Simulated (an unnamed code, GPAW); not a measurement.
# A 6-layer slab of Cd(0001) in an electric field

How does a 6-layer slab of Cd(0001) screen a perpendicular field?

Calculated with GPAW 26.7.0 and the unnamed code; unnamed-code plane waves; slab in vacuum with a dipole correction, relaxation, in the first sound run; inputs show where later runs differ.

### Step 1. The starting structure

The cell holds 6 atoms: 6 Cd. Its edges and angles: a = 2.980 Å, b = 2.980 Å, c = 32.051 Å, α = 90.0°, β = 90.0°, γ = 60.0°. Vacuum lies along c.

### Step 2. Relaxation

The atoms are relaxed first, since the surface dipole, and with it the work function, follows the positions of the outer layers. The lowest 3 atoms are held at bulk positions and keep their forces.

Input file input.yaml:

```yaml
crystal:
  lattice:
    - [2.98, 0.0, 0.0]
    - [1.49, 2.5807557033, 0.0]
    - [0.0, 0.0, 32.0507]
  atoms:
    - { symbol: Cd, position: [0.6666666667, 0.6666666667, 0.2808050994] }
    - { symbol: Cd, position: [0.0, 0.0, 0.3684830597] }
    - { symbol: Cd, position: [0.6666666667, 0.6666666667, 0.4561610199] }
    - { symbol: Cd, position: [0.0, 0.0, 0.5438389801] }
    - { symbol: Cd, position: [0.6666666667, 0.6666666667, 0.6315169403] }
    - { symbol: Cd, position: [0.0, 0.0, 0.7191949006] }
kpoints:
  mp_grid: { grid: [12, 12, 1] }
hamiltonian:
  xc: pbe
scf:
  occupations: { method: fermi_dirac, width: 0.1 }
efield:
  axis: 3
  dipole_correction: true
  ramp_width: 0.05
relax:
  f_tol: 0.02
  max_steps: 60
  constraints: [{ sites: [0, 1, 2] }]
output:
  write_potential: true
  write_density: true
  volumetric_format: npy
```

Run with:

```console
dft run input.yaml --threads 4 --pin off --max-ram 8192MiB --backend cpu --events-out ev --progress --plain --runs-dir out
```

Numbers of over 12 decimals in the logs are rounded to 6 here.

The program printed:

```text
Engine: dft, x86_64-unknown-linux-gnu
Pseudopotentials: kind: paw
Pseudopotential: Cd, paw, valence charge 20, recommended cutoff 420 eV (normal), Cd.paw
Functional definition: PBE
  parameter kappa = 0.804
  parameter beta = 0.066725
  exchange = pbe_x(kappa = kappa, mu = beta*pi^2/3)
  correlation = pbe_c(beta = beta)
Crystal: 6 atoms, lattice volume = 246.491 Å³
Basis set: ecut = 420 eV, 4715 PW (Γ), exchange–correlation on 40×40×432 points (8 copies of the dense FFT grid, shifted against one another)
Bands: 72, of which v1, the nominal top of the filled ones, is band 60 counted from 1 (59 counted from 0)
Symmetry: 6 space group operations
k-points: 19 of 144 (time reversal used)
Non-local potential: Cd, projectors of the file, l = 0: 3, l = 1: 2, l = 2: 2, l = 3: 1
PAW form: soft (Blöchl's): semilocal exchange-correlation on the pseudo side does not see the compensation charge
PAW one-centre angular grid: Cd, 590 points (default); XC on 64 Gauss nodes
Initial density: superposition of atomic densities (neutral atoms: chi_scale 0, normalization atom), corrected by the library's trained network
Initial wavefunctions: pseudopotential atomic-orbital guess
Functional: x = pbe(κ = 0.804, μ = 0.219515), c = pbe(β = 0.066725)
SCF iter   1: F=—  HF=-49526.524742 eV  |F-HF|=—  |Δ(HF+E_count)|=         —  Δρ=1.47e-3  dr2=1.11e-1  ethr=1.77e-3  p=0.000 e·Å  D=2.03e-13 V/Å  ΔV_dip=-0.00 eV  dr2_dipole=8.52e-8  V_vac-E_F(+/−)=3.79/3.79 eV  ⟨swp⟩=9.1  Hψ=5644  notcnv=0  defer=24
efield: sawtooth ramp at fractional position 0.9750 (placed from the atoms, in the widest stretch of the axis that holds none; the zero of the levels goes with the place), width 0.0500; the density the first Hamiltonian is built on has a dipole p = 0.000 e·Å; the dipole correction subtracts the counter field D = 2.03e-13 V/Å, which shifts the + side's vacuum level by -0.00 eV against the − side's; the planar-averaged density in the ramp window peaks in size at 1.9e-5 e/Å³
preconditioner: auto → LDOS  [metal: Δε(μ)=0.125 eV  Ē_g=12.320 eV  σ=0.100 eV  W_gap=0.30  n_scr=24 (ndim 8)  ℏωp=20.1 eV  f_vac=0.457  D(μ)=1.51/eV (n_scr^D=10)  β→1.0]
SCF iter   2: F=—  HF=-49526.517929 eV  |F-HF|=—  |Δ(HF+E_count)|=   6.81e-3  Δρ=1.22e-3  dr2=6.84e-3  ethr=9.22e-5  p=-0.000 e·Å  D=-1.95e-6 V/Å  ΔV_dip=0.00 eV  dr2_dipole=5.66e-8  V_vac-E_F(+/−)=3.81/3.81 eV  ⟨swp⟩=2.2  Hψ=2176  notcnv=0  defer=48
SCF iter   3: F=—  HF=-49526.517201 eV  |F-HF|=—  |Δ(HF+E_count)|=   7.27e-4  Δρ=6.61e-4  dr2=1.61e-3  ethr=5.70e-6  p=0.000 e·Å  D=1.66e-6 V/Å  ΔV_dip=-0.00 eV  dr2_dipole=5.90e-10  V_vac-E_F(+/−)=3.79/3.79 eV  ⟨swp⟩=2.0  Hψ=2181  notcnv=0  defer=48
SCF iter   4: F=—  HF=-49526.516860 eV  |F-HF|=—  |Δ(HF+E_count)|=   3.42e-4  Δρ=5.16e-5  dr2=6.71e-5  ethr=1.34e-6  p=-0.000 e·Å  D=-1.26e-6 V/Å  ΔV_dip=0.00 eV  dr2_dipole=1.16e-9  V_vac-E_F(+/−)=3.80/3.80 eV  ⟨swp⟩=2.4  Hψ=1927  notcnv=0  defer=48
iter 5 did not close the SCF: its close was put off for the readings that it lacked (scf_convergence_deferred on its scf_iter line)
SCF iter   5: F=-49526.516854 eV  HF=-49526.516855 eV  |F-HF|=1.01e-6  |Δ(HF+E_count)|=   4.60e-6  Δρ=2.94e-5  dr2=1.88e-6  ethr=5.59e-8  p=-0.000 e·Å  D=-3.71e-7 V/Å  ΔV_dip=0.00 eV  dr2_dipole=3.53e-11  V_vac-E_F(+/−)=3.80/3.80 eV  ⟨swp⟩=2.1  Hψ=1949  notcnv=0  defer=48
SCF iter   6: F=-49526.516855 eV  HF=-49526.516855 eV  |F-HF|=3.22e-8  |Δ(HF+E_count)|=   9.73e-8  Δρ=6.55e-6  dr2=1.74e-7  ethr=1.57e-9  p=-0.000 e·Å  D=-3.51e-7 V/Å  ΔV_dip=0.00 eV  dr2_dipole=1.15e-11  V_vac-E_F(+/−)=3.80/3.80 eV  ⟨swp⟩=8.1  Hψ=10139  notcnv=0
SCF 1 converged in 6 iterations: F = -49526.516855 eV  dr2 = 1.74e-7
  greatest PAW one-centre occupation: 1.000 electrons in one spin orbital (limit 2), on the Cd atom at site 1 (counted from 0), in its partial waves of l = 0
relax step   1: F+E_penalty+E_count = -49526.51685495 eV  Δ(F+E_penalty+E_count) = +0.000e0 eV  max|allowed force component| = 1.211e-1 eV/Å  Δτ_max = 0.0000 Å  (6 SCF iters, dr2 threshold 1.00e-5 eV, accepted)
Initial density: handed on by an earlier stage of this run
Initial wavefunctions: those handed on with the density
iter 1 solved again at ethr=1.09e-5 eV; its pass at ethr=3.10e-3 eV (dr2=1.31e-2 eV) is discarded
SCF iter   1: F=—  HF=-49526.533283 eV  |F-HF|=—  |Δ(HF+E_count)|=         —  Δρ=2.30e-3  dr2=1.35e-2  ethr=1.09e-5  p=-0.000 e·Å  D=-3.48e-7 V/Å  ΔV_dip=0.00 eV  dr2_dipole=1.36e-3  V_vac-E_F(+/−)=3.82/3.82 eV  ⟨swp⟩=2.0  Hψ=5184  notcnv=0  defer=51
efield: sawtooth ramp at fractional position 0.9750 (handed on by an earlier solve), width 0.0500; the density the first Hamiltonian is built on has a dipole p = -0.000 e·Å; the dipole correction subtracts the counter field D = -3.48e-7 V/Å, which shifts the + side's vacuum level by +0.00 eV against the − side's; the planar-averaged density in the ramp window peaks in size at 1.3e-7 e/Å³
preconditioner: auto → LDOS  [metal: Δε(μ)=0.024 eV  Ē_g=12.309 eV  σ=0.100 eV  W_gap=0.06  n_scr=24 (ndim 8)  ℏωp=20.1 eV  f_vac=0.451  D(μ)=1.58/eV (n_scr^D=10)  β→1.0]
SCF iter   2: F=—  HF=-49526.535493 eV  |F-HF|=—  |Δ(HF+E_count)|=   2.21e-3  Δρ=1.21e-3  dr2=8.80e-3  ethr=1.09e-5  p=0.002 e·Å  D=1.13e-3 V/Å  ΔV_dip=-0.04 eV  dr2_dipole=2.14e-3  V_vac-E_F(+/−)=3.77/3.81 eV  ⟨swp⟩=2.0  Hψ=2213  notcnv=0  defer=51
SCF iter   3: F=—  HF=-49526.534038 eV  |F-HF|=—  |Δ(HF+E_count)|=   1.45e-3  Δρ=2.80e-4  dr2=3.49e-4  ethr=7.33e-6  p=0.000 e·Å  D=1.37e-4 V/Å  ΔV_dip=-0.00 eV  dr2_dipole=1.02e-4  V_vac-E_F(+/−)=3.81/3.81 eV  ⟨swp⟩=2.0  Hψ=2001  notcnv=0  defer=51
SCF iter   4: F=—  HF=-49526.534353 eV  |F-HF|=—  |Δ(HF+E_count)|=   3.15e-4  Δρ=1.28e-4  dr2=3.86e-5  ethr=2.91e-7  p=0.000 e·Å  D=2.19e-4 V/Å  ΔV_dip=-0.01 eV  dr2_dipole=2.25e-6  V_vac-E_F(+/−)=3.80/3.81 eV  ⟨swp⟩=2.1  Hψ=2099  notcnv=0  defer=51
SCF iter   5: F=—  HF=-49526.534342 eV  |F-HF|=—  |Δ(HF+E_count)|=   1.11e-5  Δρ=3.06e-5  dr2=2.51e-6  ethr=3.22e-8  p=0.000 e·Å  D=1.53e-4 V/Å  ΔV_dip=-0.00 eV  dr2_dipole=5.58e-7  V_vac-E_F(+/−)=3.80/3.81 eV  ⟨swp⟩=2.4  Hψ=2361  notcnv=0  defer=51
SCF iter   6: F=-49526.534342 eV  HF=-49526.534342 eV  |F-HF|=3.37e-8  |Δ(HF+E_count)|=   9.98e-8  Δρ=5.79e-6  dr2=5.57e-8  ethr=7.64e-10  p=0.000 e·Å  D=1.54e-4 V/Å  ΔV_dip=-0.00 eV  dr2_dipole=9.84e-9  V_vac-E_F(+/−)=3.80/3.81 eV  ⟨swp⟩=10.0  Hψ=9765  notcnv=0
SCF 2 converged in 6 iterations: F = -49526.534342 eV  dr2 = 5.57e-8
relax step   2: F+E_penalty+E_count = -49526.53434176 eV  Δ(F+E_penalty+E_count) = -1.749e-2 eV  max|allowed force component| = 3.702e-2 eV/Å  Δτ_max = 0.1907 Å  (6 SCF iters, dr2 threshold 9.17e-7 eV, accepted)
SCF iter   1: F=—  HF=-49526.540701 eV  |F-HF|=—  |Δ(HF+E_count)|=         —  Δρ=2.06e-3  dr2=9.85e-3  ethr=8.75e-5  p=0.000 e·Å  D=1.54e-4 V/Å  ΔV_dip=-0.00 eV  dr2_dipole=4.03e-4  V_vac-E_F(+/−)=3.82/3.83 eV  ⟨swp⟩=6.8  Hψ=4110  notcnv=0  defer=54
efield: sawtooth ramp at fractional position 0.9750 (handed on by an earlier solve), width 0.0500; the density the first Hamiltonian is built on has a dipole p = 0.000 e·Å; the dipole correction subtracts the counter field D = 1.54e-4 V/Å, which shifts the + side's vacuum level by -0.00 eV against the − side's; the planar-averaged density in the ramp window peaks in size at 1.4e-7 e/Å³
preconditioner: auto → LDOS  [metal: Δε(μ)=0.059 eV  Ē_g=12.271 eV  σ=0.100 eV  W_gap=0.15  n_scr=24 (ndim 8)  ℏωp=20.1 eV  f_vac=0.446  D(μ)=1.52/eV (n_scr^D=10)  β→1.0]
SCF iter   2: F=—  HF=-49526.542370 eV  |F-HF|=—  |Δ(HF+E_count)|=   1.67e-3  Δρ=1.12e-3  dr2=7.27e-3  ethr=8.21e-6  p=0.001 e·Å  D=8.15e-4 V/Å  ΔV_dip=-0.03 eV  dr2_dipole=1.63e-3  V_vac-E_F(+/−)=3.79/3.82 eV  ⟨swp⟩=2.1  Hψ=2485  notcnv=0  defer=55
SCF iter   3: F=—  HF=-49526.541140 eV  |F-HF|=—  |Δ(HF+E_count)|=   1.23e-3  Δρ=2.52e-4  dr2=2.42e-4  ethr=6.05e-6  p=0.000 e·Å  D=1.52e-5 V/Å  ΔV_dip=-0.00 eV  dr2_dipole=7.29e-5  V_vac-E_F(+/−)=3.82/3.82 eV  ⟨swp⟩=2.1  Hψ=2009  notcnv=0  defer=55
SCF iter   4: F=—  HF=-49526.541162 eV  |F-HF|=—  |Δ(HF+E_count)|=   2.22e-5  Δρ=1.24e-4  dr2=3.89e-5  ethr=2.02e-7  p=0.000 e·Å  D=2.31e-5 V/Å  ΔV_dip=-0.00 eV  dr2_dipole=1.69e-6  V_vac-E_F(+/−)=3.81/3.81 eV  ⟨swp⟩=2.6  Hψ=2151  notcnv=0  defer=55
SCF iter   5: F=—  HF=-49526.541419 eV  |F-HF|=—  |Δ(HF+E_count)|=   2.57e-4  Δρ=2.97e-5  dr2=2.68e-6  ethr=3.24e-8  p=-0.000 e·Å  D=-3.07e-5 V/Å  ΔV_dip=0.00 eV  dr2_dipole=5.47e-7  V_vac-E_F(+/−)=3.82/3.81 eV  ⟨swp⟩=2.2  Hψ=2272  notcnv=0  defer=55
SCF iter   6: F=-49526.541419 eV  HF=-49526.541419 eV  |F-HF|=2.45e-8  |Δ(HF+E_count)|=   3.04e-7  Δρ=5.06e-6  dr2=4.03e-8  ethr=8.33e-11  p=-0.000 e·Å  D=-3.02e-5 V/Å  ΔV_dip=0.00 eV  dr2_dipole=5.21e-9  V_vac-E_F(+/−)=3.82/3.81 eV  ⟨swp⟩=8.0  Hψ=10083  notcnv=0
SCF 3 converged in 6 iterations: F = -49526.541419 eV  dr2 = 4.03e-8
relax step   3: F+E_penalty+E_count = -49526.54141914 eV  Δ(F+E_penalty+E_count) = -7.077e-3 eV  max|allowed force component| = 1.363e-2 eV/Å  Δτ_max = 0.1458 Å  (6 SCF iters, accepted)
SCF iter   1: F=—  HF=-49526.542215 eV  |F-HF|=—  |Δ(HF+E_count)|=         —  Δρ=1.24e-3  dr2=3.54e-3  ethr=2.97e-5  p=-0.000 e·Å  D=-3.02e-5 V/Å  ΔV_dip=0.00 eV  dr2_dipole=1.27e-4  V_vac-E_F(+/−)=3.83/3.83 eV  ⟨swp⟩=5.9  Hψ=3633  notcnv=0  defer=56
efield: sawtooth ramp at fractional position 0.9750 (handed on by an earlier solve), width 0.0500; the density the first Hamiltonian is built on has a dipole p = -0.000 e·Å; the dipole correction subtracts the counter field D = -3.02e-5 V/Å, which shifts the + side's vacuum level by +0.00 eV against the − side's; the planar-averaged density in the ramp window peaks in size at 3.7e-7 e/Å³
preconditioner: auto → LDOS  [metal: Δε(μ)=0.107 eV  Ē_g=12.253 eV  σ=0.100 eV  W_gap=0.25  n_scr=24 (ndim 8)  ℏωp=20.1 eV  f_vac=0.444  D(μ)=1.48/eV (n_scr^D=10)  β→1.0]
SCF iter   2: F=—  HF=-49526.542763 eV  |F-HF|=—  |Δ(HF+E_count)|=   5.48e-4  Δρ=6.53e-4  dr2=2.50e-3  ethr=2.95e-6  p=0.001 e·Å  D=3.68e-4 V/Å  ΔV_dip=-0.01 eV  dr2_dipole=5.24e-4  V_vac-E_F(+/−)=3.81/3.82 eV  ⟨swp⟩=2.1  Hψ=2424  notcnv=0  defer=56
SCF iter   3: F=—  HF=-49526.542352 eV  |F-HF|=—  |Δ(HF+E_count)|=   4.12e-4  Δρ=1.54e-4  dr2=8.29e-5  ethr=2.08e-6  p=-0.000 e·Å  D=-1.57e-4 V/Å  ΔV_dip=0.01 eV  dr2_dipole=1.38e-5  V_vac-E_F(+/−)=3.82/3.82 eV  ⟨swp⟩=2.0  Hψ=1941  notcnv=0  defer=56
SCF iter   4: F=—  HF=-49526.542623 eV  |F-HF|=—  |Δ(HF+E_count)|=   2.71e-4  Δρ=6.71e-5  dr2=1.26e-5  ethr=6.90e-8  p=-0.000 e·Å  D=-1.06e-4 V/Å  ΔV_dip=0.00 eV  dr2_dipole=3.04e-7  V_vac-E_F(+/−)=3.82/3.82 eV  ⟨swp⟩=2.8  Hψ=2229  notcnv=0  defer=56
SCF iter   5: F=—  HF=-49526.542620 eV  |F-HF|=—  |Δ(HF+E_count)|=   3.20e-6  Δρ=1.43e-5  dr2=7.43e-7  ethr=1.05e-8  p=-0.000 e·Å  D=-1.40e-4 V/Å  ΔV_dip=0.00 eV  dr2_dipole=1.12e-7  V_vac-E_F(+/−)=3.82/3.82 eV  ⟨swp⟩=2.0  Hψ=2133  notcnv=0  defer=56
SCF iter   6: F=-49526.542620 eV  HF=-49526.542620 eV  |F-HF|=1.47e-8  |Δ(HF+E_count)|=  6.18e-10  Δρ=3.06e-6  dr2=1.77e-8  ethr=8.33e-11  p=-0.000 e·Å  D=-1.40e-4 V/Å  ΔV_dip=0.00 eV  dr2_dipole=8.49e-10  V_vac-E_F(+/−)=3.82/3.82 eV  ⟨swp⟩=9.8  Hψ=9215  notcnv=0
SCF 4 converged in 6 iterations: F = -49526.542620 eV  dr2 = 1.77e-8
relax step   4: F+E_penalty+E_count = -49526.54262009 eV  Δ(F+E_penalty+E_count) = -1.201e-3 eV  max|allowed force component| = 1.322e-3 eV/Å  Δτ_max = 0.0857 Å  (6 SCF iters, accepted)
NSCF: frozen V_eff on 19 k-points
the band table was solved once a step of the walk had ended and its energy, with any forces and stress, was formed, with the checks that follow a solve (6908 applications of the Hamiltonian). They found nothing against the state; the energy, forces and stress were not computed again (output.eigenvalues in the input reference)
SCF converged after 6 iterations
Free energy (F): -49526.542620 eV
Harris-Foulkes:  -49526.542620 eV  (|F-HF|=1.47e-8)
Internal energy: -49526.493572 eV  (E = F + TS)
E sigma→0 (E₀):  -49526.518096 eV
Entropy (-TS):   -0.049048 eV (-8.175 meV/atom)
Fermi energy:    5.947760 eV
Dipole field:    D = -0.000175 V/Å  (p = -0.000238 e·Å, saw-weighted, corrected)
Work function:   Φ+ = 3.8218 eV   Φ− = 3.8162 eV
Levels:          The Fermi level and band energies are counted from a zero that moves with the ramp; work functions are not
--- Per-component energies (eV) ---
  E_band       = -3415.916196
  E_kinetic    = 3027.846476
  E_local      = -212207.191088  (includes V_loc(G=0)·N_el)
  E_nonlocal   = 191.817381
  E_hartree    = 105066.368596
  E_xc         = -1062.362049
  E_vxc        = -1332.439336  (∫ρ·V_xc dr)
  E_paw        = -24491.663103  (= ΣΔE_a)
  E_vpaw       = -3228.712739  (= ΣTr[D̂ρ^β])
  E_aug_tail   = 0.000085  (compensation charges beyond the density's cutoff)
  E_efield     = 0.000000  (sawtooth field / dipole correction)
  E_vefield    = 0.003087  (∫n·V_field dr)
  E_ewald      = 79948.690129
  E_smearing   = -0.049048  (= −TS)
  E_closure    = -0.000000  (closes the sum)
  Σ components = -49526.542620   (vs F -49526.542620, Δ=0.00e0)
--- Forces (eV/Å), atoms counted from 1 ---
  atom   1  Cd     0.00000000    -0.00000000    -0.11544327
  atom   2  Cd     0.00000000     0.00000000    -0.01773716
  atom   3  Cd     0.00000000    -0.00000000     0.13175652
  atom   4  Cd    -0.00000000     0.00000000    -0.00019244
  atom   5  Cd     0.00000000    -0.00000000     0.00132219
  atom   6  Cd    -0.00000000     0.00000000     0.00024474
  max |Σ_I F_I| component: 4.94e-5 eV/Å
--- Band table (eV; the first three rows and the last of 19) ---
  k-point 0: bands = [... 56 lower, -1.5333, -0.6711, 0.5169, 1.7511, 3.5326, 5.0930, 6.9196, 8.5251, ... 8 higher]
  k-point 1: bands = [... 56 lower, -1.3506, -0.4927, 0.6818, 1.8844, 3.7695, 5.2888, 7.0928, 8.6866, ... 8 higher]
  k-point 2: bands = [... 56 lower, -0.8331, 0.0188, 1.1634, 2.2918, 4.4431, 5.8632, 7.6033, 9.1640, ... 8 higher]
  k-point 18: bands = [... 56 lower, 6.5225, 6.5346, 6.5538, 6.9733, 7.0611, 7.1297, 7.5731, 7.8599, ... 8 higher]
--- Relaxed structure (4 steps of the walk, 4 accepted, 0 SCFs on fresh bases) ---
  F+E_penalty+E_count = -49526.54262009 eV   max|allowed force component| = 1.322e-3 eV/Å
  atoms:
    - { symbol: Cd, position: [0.666667, 0.666667, 0.280805] }
    - { symbol: Cd, position: [0.0, 0.0, 0.368483] }
    - { symbol: Cd, position: [0.666667, 0.666667, 0.456161] }
    - { symbol: Cd, position: [-1.0815003158672958e-18, 2.1630006317345932e-18, 0.548545] }
    - { symbol: Cd, position: [0.666667, 0.666667, 0.641180] }
    - { symbol: Cd, position: [-3.027096765327942e-18, 6.0541935306558865e-18, 0.732368] }
```

It took 18 s on 4 threads of Intel Xeon Platinum 8375C at 2.90GHz (Ice Lake), shared host; peak memory 0.82 GiB.

Step by step:

```
step  energy less that of the first step (eV)  largest force component (eV/Å)
   1                                   0.0000                          0.1211
   2                                  -0.0175                          0.0370
   3                                  -0.0246                          0.0136
   4                                  -0.0258                          0.0013
```

The run keeps the 6 symmetry operations that it works with, so distortions that break them were not tested.

The atoms that moved most (Å):

| atom | dx | dy | dz | length |
| --- | --- | --- | --- | --- |
| Cd6 | 0.000 | 0.000 | 0.422 | 0.422 |
| Cd5 | 0.000 | 0.000 | 0.310 | 0.310 |
| Cd4 | 0.000 | 0.000 | 0.151 | 0.151 |

The relaxed structure:

```
Cd
1.0
     2.98000    0.00000    0.00000
     1.49000    2.58076    0.00000
     0.00000    0.00000   32.05070
Cd
6
Direct
  0.66667 0.66667 0.28081
  0.00000 0.00000 0.36848
  0.66667 0.66667 0.45616
  0.00000 0.00000 0.54855
  0.66667 0.66667 0.64118
  0.00000 0.00000 0.73237
```

Numbers from this step:

* free energy: -49526.5426 eV
* smearing term TS: 0.04905 eV
* symmetry operations: 6
* upper work function: 3.822 eV
* lower work function: 3.816 eV
* dipole along the normal: -2.38e-4 e·Å
* dipole field: -1.75e-4 V/Å
* vacuum level above: 9.770 eV
* vacuum level below: 9.764 eV

The electrostatic potential energy of an electron (with the applied field's), less the Fermi level, planar mean oscillates, so the rows of the table below give means over windows of 2.89 Å about each position, cut where the curve ends. Its maxima inside the range that stand out by 2 % of the span (Å: eV): 10.4: 1.12, 13.2: 1.09, 16.2: 1.60, 19.1: 1.63, 22.0: 1.55. Its minima: 9.1: -11.1, 11.9: -11.3, 14.7: -11.2, 17.5: -11.1, 20.5: -11.1, 23.4: -11.0.

The electrostatic potential energy of an electron (with the applied field's), less the Fermi level, planar mean by z; means over each step:

```csv
z (Å),"electrostatic potential energy of an electron (with the applied field's), less the Fermi level, planar mean (eV)"
1.45,3.82
4.33,3.81
7.22,1.18
10.11,-4.99
13.00,-5.10
15.89,-4.30
18.78,-4.26
21.67,-4.42
24.56,-2.12
27.45,3.81
30.34,3.82
```

The valence density, planar mean oscillates, so the rows of the table below give means over windows of 2.82 Å about each position, cut where the curve ends. Its maxima inside the range that stand out by 2 % of the span (Å: e/Å³): 9.1: 2.69, 11.9: 2.67, 14.7: 2.66, 17.5: 2.66, 20.5: 2.66, 23.4: 2.71. Its minima: 10.4: 0.106, 13.2: 0.107, 16.2: 0.0899, 19.0: 0.0887, 22.0: 0.0928.

Table of valence density, planar mean by z; means over each step:

```
z (Å)  valence density, planar mean (e/Å³)
 4.23                               6.2e-5
 7.05                               0.0888
 9.87                                0.925
12.69                                0.925
15.51                                0.884
18.33                                0.900
21.15                                0.912
23.97                                0.895
26.79                              0.00204
29.61                                    0
```

The relaxation lowered the energy of the cell by 0.0258 eV.

(Part 1 of 2 ends here.)

[Logs are printed without paths, hosts, clocks, repeated set-up lines and the standing remarks that a program may print on its own settings, such as how far it seeks lower states.]

[Hosts, paths, dates, database ids (printed as entryN), source tags and the programs' standing remarks are cut or masked in the printed files.]
